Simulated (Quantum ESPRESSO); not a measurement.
# Carriers in SiC (6H polytype, cell built by hand), part 5 of 8

How do electrons and holes move in SiC (6H polytype, cell built by hand)? Find the band edges, their curvature and the transport coefficients against doping.

Quantum ESPRESSO 7.5; DFT PBEsol, scalar-relativistic, plane waves, GBRV ultrasoft pseudopotentials.

So far, gap on the ground-state mesh (eV): step 2 (a first look on a coarse mesh) 1.91; step 3 (relaxation) 2.01. The relaxed cell has a = 3.079, c = 15.105 Å (conventional setting).

## Step 6: Bands along a path

The levels are followed along a path through the zone.

A path through the symmetry points, for the eye.

bands.in

```
&control
  verbosity = 'high'
   calculation = 'bands'
   prefix = 'x'
   outdir = './tmp'
   pseudo_dir = './pseudo'
/
&system
  nbnd = 42
   ibrav = 0
   nat = 12
   ntyp = 2
   ecutwfc = 45.0
   ecutrho = 270.0
   occupations = 'fixed'
/
&electrons
  diago_full_acc = .true.
  diago_thr_init = 1.0d-9
   conv_thr = 1.0d-12
   mixing_beta = 0.7
   electron_maxstep = 100
/
ATOMIC_SPECIES
 Si     28.0850  Si.upf
 C      12.0110  C.upf
CELL_PARAMETERS angstrom
     3.078603845    0.000000000    0.000000000
    -1.539301922    2.666149138    0.000000000
     0.000000000    0.000000000   15.105109465
ATOMIC_POSITIONS crystal
 Si     0.000000000   0.000000000  -0.000035801
 Si     0.333333333   0.666666667   0.166686323
 Si     0.666666667   0.333333333   0.333180140
 Si     0.000000000   0.000000000   0.499964199
 Si     0.666666667   0.333333333   0.666686323
 Si     0.333333333   0.666666667   0.833180140
 C      0.000000000   0.000000000   0.125313510
 C      0.333333333   0.666666667   0.291681486
 C      0.666666667   0.333333333   0.458174342
 C      0.000000000   0.000000000   0.625313510
 C      0.666666667   0.333333333   0.791681486
 C      0.333333333   0.666666667   0.958174342
K_POINTS crystal
 75
   0.000000000  0.000000000  0.000000000 1
   0.062500000  0.000000000  0.000000000 1
   0.125000000  0.000000000  0.000000000 1
   0.187500000  0.000000000  0.000000000 1
   0.250000000  0.000000000  0.000000000 1
   0.312500000  0.000000000  0.000000000 1
   0.375000000  0.000000000  0.000000000 1
   0.437500000  0.000000000  0.000000000 1
      [... 67 more points cut here ...]
```

The run is started by

```sh
OMP_NUM_THREADS=1 mpirun -n 4 pw.x -nk 4 -in bands.in > bands.out
```

What it wrote:

```text
[banner, memory and clock lines left out]
Program PWSCF v.7.5

     Atomic positions and unit cell read from directory:
     ./tmp/x.save/

     Message from routine setup:
     using ibrav=0 with symmetry is DISCOURAGED, use correct ibrav instead

     G-vector sticks info

     bravais-lattice index     =            0
     lattice parameter (alat)  =       5.8177  a.u.
     unit-cell volume          =     836.6787 (a.u.)^3
     number of atoms/cell      =           12
     number of atomic types    =            2
     number of electrons       =        48.00
     number of Kohn-Sham states=           42
     kinetic-energy cutoff     =      45.0000  Ry
     charge density cutoff     =     270.0000  Ry
     Exchange-correlation= SLA  PW   PSX  PSC
                           (   1   4  10   8   0   0   0)

     celldm(1)=   5.817718  celldm(2)=   0.000000  celldm(3)=   0.000000
     celldm(4)=   0.000000  celldm(5)=   0.000000  celldm(6)=   0.000000

     crystal axes: (cart. coord. in units of alat)
               a(1) = (   1.000000   0.000000   0.000000 )
               a(2) = (  -0.500000   0.866025   0.000000 )
               a(3) = (   0.000000   0.000000   4.906480 )

     reciprocal axes: (cart. coord. in units 2 pi/alat)
               b(1) = (  1.000000  0.577350 -0.000000 )
               b(2) = (  0.000000  1.154701  0.000000 )
               b(3) = (  0.000000 -0.000000  0.203812 )

     PseudoPot. # 1 for Si read from file:
     ./pseudo/Si.upf
     Pseudo is Ultrasoft + core correction, Zval =  4.0
     Using radial grid of  899 points,  6 beta functions with:
                l(1) =   0
                l(2) =   0
                l(3) =   1
                l(4) =   1
                l(5) =   2
                l(6) =   2
     Q(r) pseudized with  8 coefficients,  rinner =    0.900   0.900   0.900
                                                       0.900   0.900

     PseudoPot. # 2 for C  read from file:
     ./pseudo/C.upf
     Pseudo is Ultrasoft + core correction, Zval =  4.0
     Using radial grid of  721 points,  4 beta functions with:
                l(1) =   0
                l(2) =   0
                l(3) =   1
                l(4) =   1
     Q(r) pseudized with  8 coefficients,  rinner =    1.100   1.100   1.100

     atomic species   valence    mass     pseudopotential
     Si                4.00    28.08500     Si( 1.00)
     C                 4.00    12.01100     C ( 1.00)

     12 Sym. Ops. (no inversion) found ( 6 have fractional translation)

   Cartesian axes

     site n.     atom                  positions (alat units)
         1        Si     tau(   1) = (   0.0000000   0.0000000  -0.0001757  )
         2        Si     tau(   2) = (  -0.0000000   0.5773503   0.8178432  )
         3        Si     tau(   3) = (   0.5000000   0.2886751   1.6347418  )
         4        Si     tau(   4) = (   0.0000000   0.0000000   2.4530645  )
         5        Si     tau(   5) = (   0.5000000   0.2886751   3.2710834  )
         6        Si     tau(   6) = (  -0.0000000   0.5773503   4.0879820  )
         7        C      tau(   7) = (   0.0000000   0.0000000   0.6148483  )
         8        C      tau(   8) = (  -0.0000000   0.5773503   1.4311295  )
         9        C      tau(   9) = (   0.5000000   0.2886751   2.2480234  )
        10        C      tau(  10) = (   0.0000000   0.0000000   3.0680885  )
        11        C      tau(  11) = (   0.5000000   0.2886751   3.8843697  )
        12        C      tau(  12) = (  -0.0000000   0.5773503   4.7012636  )

   Crystallographic axes

     site n.     atom                  positions (cryst. coord.)
         1        Si     tau(   1) = (  0.0000000  0.0000000 -0.0000358  )
         2        Si     tau(   2) = (  0.3333333  0.6666667  0.1666863  )
         3        Si     tau(   3) = (  0.6666667  0.3333333  0.3331801  )
         4        Si     tau(   4) = (  0.0000000  0.0000000  0.4999642  )
         5        Si     tau(   5) = (  0.6666667  0.3333333  0.6666863  )
         6        Si     tau(   6) = (  0.3333333  0.6666667  0.8331801  )
         7        C      tau(   7) = (  0.0000000  0.0000000  0.1253135  )
         8        C      tau(   8) = (  0.3333333  0.6666667  0.2916815  )
         9        C      tau(   9) = (  0.6666667  0.3333333  0.4581743  )
        10        C      tau(  10) = (  0.0000000  0.0000000  0.6253135  )
        11        C      tau(  11) = (  0.6666667  0.3333333  0.7916815  )
        12        C      tau(  12) = (  0.3333333  0.6666667  0.9581743  )

     number of k points=    75
                       cart. coord. in units 2pi/alat
        k(    1) = (   0.0000000   0.0000000   0.0000000), wk =   0.0266667
        k(    2) = (   0.0625000   0.0360844   0.0000000), wk =   0.0266667
        k(    3) = (   0.1250000   0.0721688   0.0000000), wk =   0.0266667
        k(    4) = (   0.1875000   0.1082532   0.0000000), wk =   0.0266667
        k(    5) = (   0.2500000   0.1443376   0.0000000), wk =   0.0266667
        k(    6) = (   0.3125000   0.1804220   0.0000000), wk =   0.0266667
        [...]

                       cryst. coord.
        k(    1) = (   0.0000000   0.0000000   0.0000000), wk =   0.0266667
        k(    2) = (   0.0625000   0.0000000   0.0000000), wk =   0.0266667
        k(    3) = (   0.1250000   0.0000000   0.0000000), wk =   0.0266667
        k(    4) = (   0.1875000   0.0000000   0.0000000), wk =   0.0266667
        k(    5) = (   0.2500000   0.0000000   0.0000000), wk =   0.0266667
        k(    6) = (   0.3125000   0.0000000   0.0000000), wk =   0.0266667
        [...]

     Dense  grid:    62741 G-vectors     FFT dimensions: (  32,  32, 150)

     Smooth grid:    34261 G-vectors     FFT dimensions: (  25,  25, 128)

     Dynamical RAM for                 wfc:       2.73 MB

     Dynamical RAM for     wfc (w. buffer):       2.73 MB

     Dynamical RAM for           str. fact:       1.91 MB

     Dynamical RAM for           local pot:       0.00 MB

     Dynamical RAM for          nlocal pot:      10.15 MB

     Dynamical RAM for                qrad:       2.64 MB

     Dynamical RAM for          rho,v,vnew:       6.39 MB

     Dynamical RAM for           G-vectors:       3.85 MB

     Dynamical RAM for          h,s,v(r/c):       0.32 MB

     Dynamical RAM for          <psi|beta>:       0.10 MB

     Dynamical RAM for                 psi:       5.47 MB

     Dynamical RAM for                hpsi:       5.47 MB

     Dynamical RAM for                spsi:       5.47 MB

     Dynamical RAM for      wfcinit/wfcrot:       5.51 MB

     Dynamical RAM for           addusdens:      46.67 MB

     The potential is recalculated from file :
     ./tmp/x.save/charge-density

     Starting wfcs are   48 randomized atomic wfcs

     Band Structure Calculation
     Davidson diagonalization with overlap

     Computing kpt #:     1  of    19 on this pool

     Computing kpt #:     2  of    19 on this pool

     Computing kpt #:     3  of    19 on this pool

     Computing kpt #:     4  of    19 on this pool

     Computing kpt #:     5  of    19 on this pool

     Computing kpt #:     6  of    19 on this pool

     Computing kpt #:     7  of    19 on this pool

     Computing kpt #:     8  of    19 on this pool

     Computing kpt #:     9  of    19 on this pool

     Computing kpt #:    10  of    19 on this pool

     Computing kpt #:    11  of    19 on this pool

     Computing kpt #:    12  of    19 on this pool

     Computing kpt #:    13  of    19 on this pool

     Computing kpt #:    14  of    19 on this pool

     Computing kpt #:    15  of    19 on this pool

     Computing kpt #:    16  of    19 on this pool

     Computing kpt #:    17  of    19 on this pool

     Computing kpt #:    18  of    19 on this pool

     Computing kpt #:    19  of    19 on this pool

     ethr =  1.00E-09,  avg # of iterations = 51.8

     End of band structure calculation

          k = 0.0000 0.0000 0.0000 (  4261 PWs)   bands (ev):

    -6.0197  -5.4955  -5.4600  -3.9541  -3.9257  -2.4108   0.8072   3.1841
     3.2217   7.0235   7.0496   8.3110   8.3110   8.4983   8.4983   8.6082
     8.6082   9.0786   9.0786   9.1596   9.1596   9.4281   9.4641   9.4641
    14.5913  14.7593  15.1710  15.6817  15.7355  16.0736  16.3101  16.3101
    16.5443  16.5443  16.7614  16.8426  16.8426  17.0009  17.0009  17.3545
    17.3545  17.4956

          k = 0.0625 0.0361 0.0000 (  4273 PWs)   bands (ev):

    -5.9515  -5.4282  -5.3925  -3.8901  -3.8615  -2.3531   0.8702   3.2296
     3.2675   7.0031   7.0336   7.9021   8.1384   8.1678   8.2445   8.3912
     8.4830   8.8156   8.9001   9.0271   9.0968   9.2027   9.3835   9.4397
    14.8192  14.9929  15.3186  15.7929  15.8617  16.0639  16.1530  16.3428
    16.4759  16.6341  16.6937  16.8333  16.8770  16.9806  17.1043  17.1329
    17.5094  17.6061

          k = 0.1250 0.0722 0.0000 (  4253 PWs)   bands (ev):

    -5.7476  -5.2274  -5.1910  -3.6994  -3.6706  -2.1827   1.0565   3.3556
     3.3939   6.7789   6.8580   6.9472   7.3484   7.4222   7.8273   8.1102
     8.1755   8.1790   8.2358   8.5652   8.8607   8.9102   9.2552   9.3418
    14.6281  14.9679  15.0380  15.6609  15.9068  16.0831  16.3693  16.4740
    16.6741  16.8281  16.9461  17.0299  17.0310  17.2753  17.4785  17.5129
    17.7151  17.7417

          k = 0.1875 0.1083 0.0000 (  4245 PWs)   bands (ev):

    -5.4111  -4.8965  -4.8587  -3.3875  -3.3580  -1.9092   1.3557   3.5130
     3.5489   5.7242   5.9091   6.0290   6.6369   6.7046   7.3909   7.4173
     7.7063   7.7460   7.7944   7.9782   8.6018   8.6376   9.0389   9.1598
    13.8163  14.1806  14.3578  15.0391  15.6115  16.1212  16.4377  16.7281
    16.9728  17.1007  17.1795  17.5595  17.5815  17.6597  17.8249  17.9021
    18.1615  18.6093

     [... levels at further points cut ...]
          k = 0.3333 0.5774 0.0000 (  4290 PWs)   bands (ev):

    -1.4329  -1.4329  -1.3083  -1.2896  -1.2528  -1.2528   1.9292   1.9292
     1.9848   2.3291   2.6605   2.6605   3.3839   3.3839   3.7248   4.6564
     4.8541   4.8541   6.0649   6.0649   6.2685   7.2309   7.3770   7.3770
    12.8308  12.8308  13.1322  14.4506  15.5793  15.5793  16.0210  16.0210
    17.2027  18.5023  18.6285  18.6285  19.6653  19.7072  19.7072  20.0044
    20.0044  20.1148

     XML data file, pseudopotentials, collected wavefunctions
```

Elapsed: 68 s, on 4 MPI ranks of Arm Neoverse V1, shared host; peak memory 0.1 GiB.

The electronic bands at the labelled points (eV, zero at the Fermi or highest occupied level of the dense run; v1 is the highest filled band, c1 the lowest empty one):

```
    point     v4     v3     v2     v1    c1    c2    c3    c4
        Γ  -0.30  -0.04   0.00   0.00  5.13  5.29  5.71  6.22
  halfway  -1.16  -1.12  -0.71  -0.53  3.57  3.81  4.28  4.92
        M  -1.83  -1.80  -1.68  -1.11  1.92  2.11  3.10  3.79
  halfway  -2.45  -2.25  -2.02  -1.78  2.75  3.43  4.40  4.85
        K  -3.20  -2.23  -2.09  -2.09  3.37  3.37  3.67  4.99
  halfway  -1.80  -1.75  -1.31  -0.72  4.72  4.78  4.88  4.97
        Γ  -0.30  -0.04   0.00   0.00  5.13  5.29  5.71  6.22
  halfway  -0.20  -0.20  -0.03  -0.03  5.14  5.26  5.78  6.12
        A  -0.10  -0.10  -0.10  -0.10  5.19  5.19  5.94  5.94
  halfway  -1.01  -1.01  -0.71  -0.71  3.68  3.68  4.63  4.63
        L  -1.73  -1.73  -1.32  -1.32  1.96  1.96  3.33  3.33
  halfway  -2.70  -2.70  -1.68  -1.68  3.11  3.11  4.38  4.38
        H  -2.67  -2.67  -2.28  -2.28  3.55  3.55  4.25  4.25
  halfway  -1.98  -1.98  -0.85  -0.85  4.65  4.65  5.04  5.04
        A  -0.10  -0.10  -0.10  -0.10  5.19  5.19  5.94  5.94
jump to L  -1.73  -1.73  -1.32  -1.32  1.96  1.96  3.33  3.33
  halfway  -2.02  -1.66  -1.54  -1.16  1.92  2.06  3.17  3.57
        M  -1.83  -1.80  -1.68  -1.11  1.92  2.11  3.10  3.79
jump to H  -2.67  -2.67  -2.28  -2.28  3.55  3.55  4.25  4.25
  halfway  -3.02  -2.36  -2.17  -2.17  3.45  3.45  3.83  4.74
        K  -3.20  -2.23  -2.09  -2.09  3.37  3.37  3.67  4.99
```

On this path the gap is indirect, 1.92 eV, with the valence top at Γ and the conduction bottom between L and M. The least direct gap is 3.03 eV.

(Part 5 of 8 ends here.)

[Launcher and loader lines and one remark on files are left out of these logs.]

[Logs are printed without paths, hosts, clocks, repeated set-up lines and the standing remarks that a program may print on its own settings, such as how far it seeks lower states.]

[Hosts, paths, dates, database ids (printed as entryN), source tags and the programs' standing remarks are cut or masked in the printed files.]
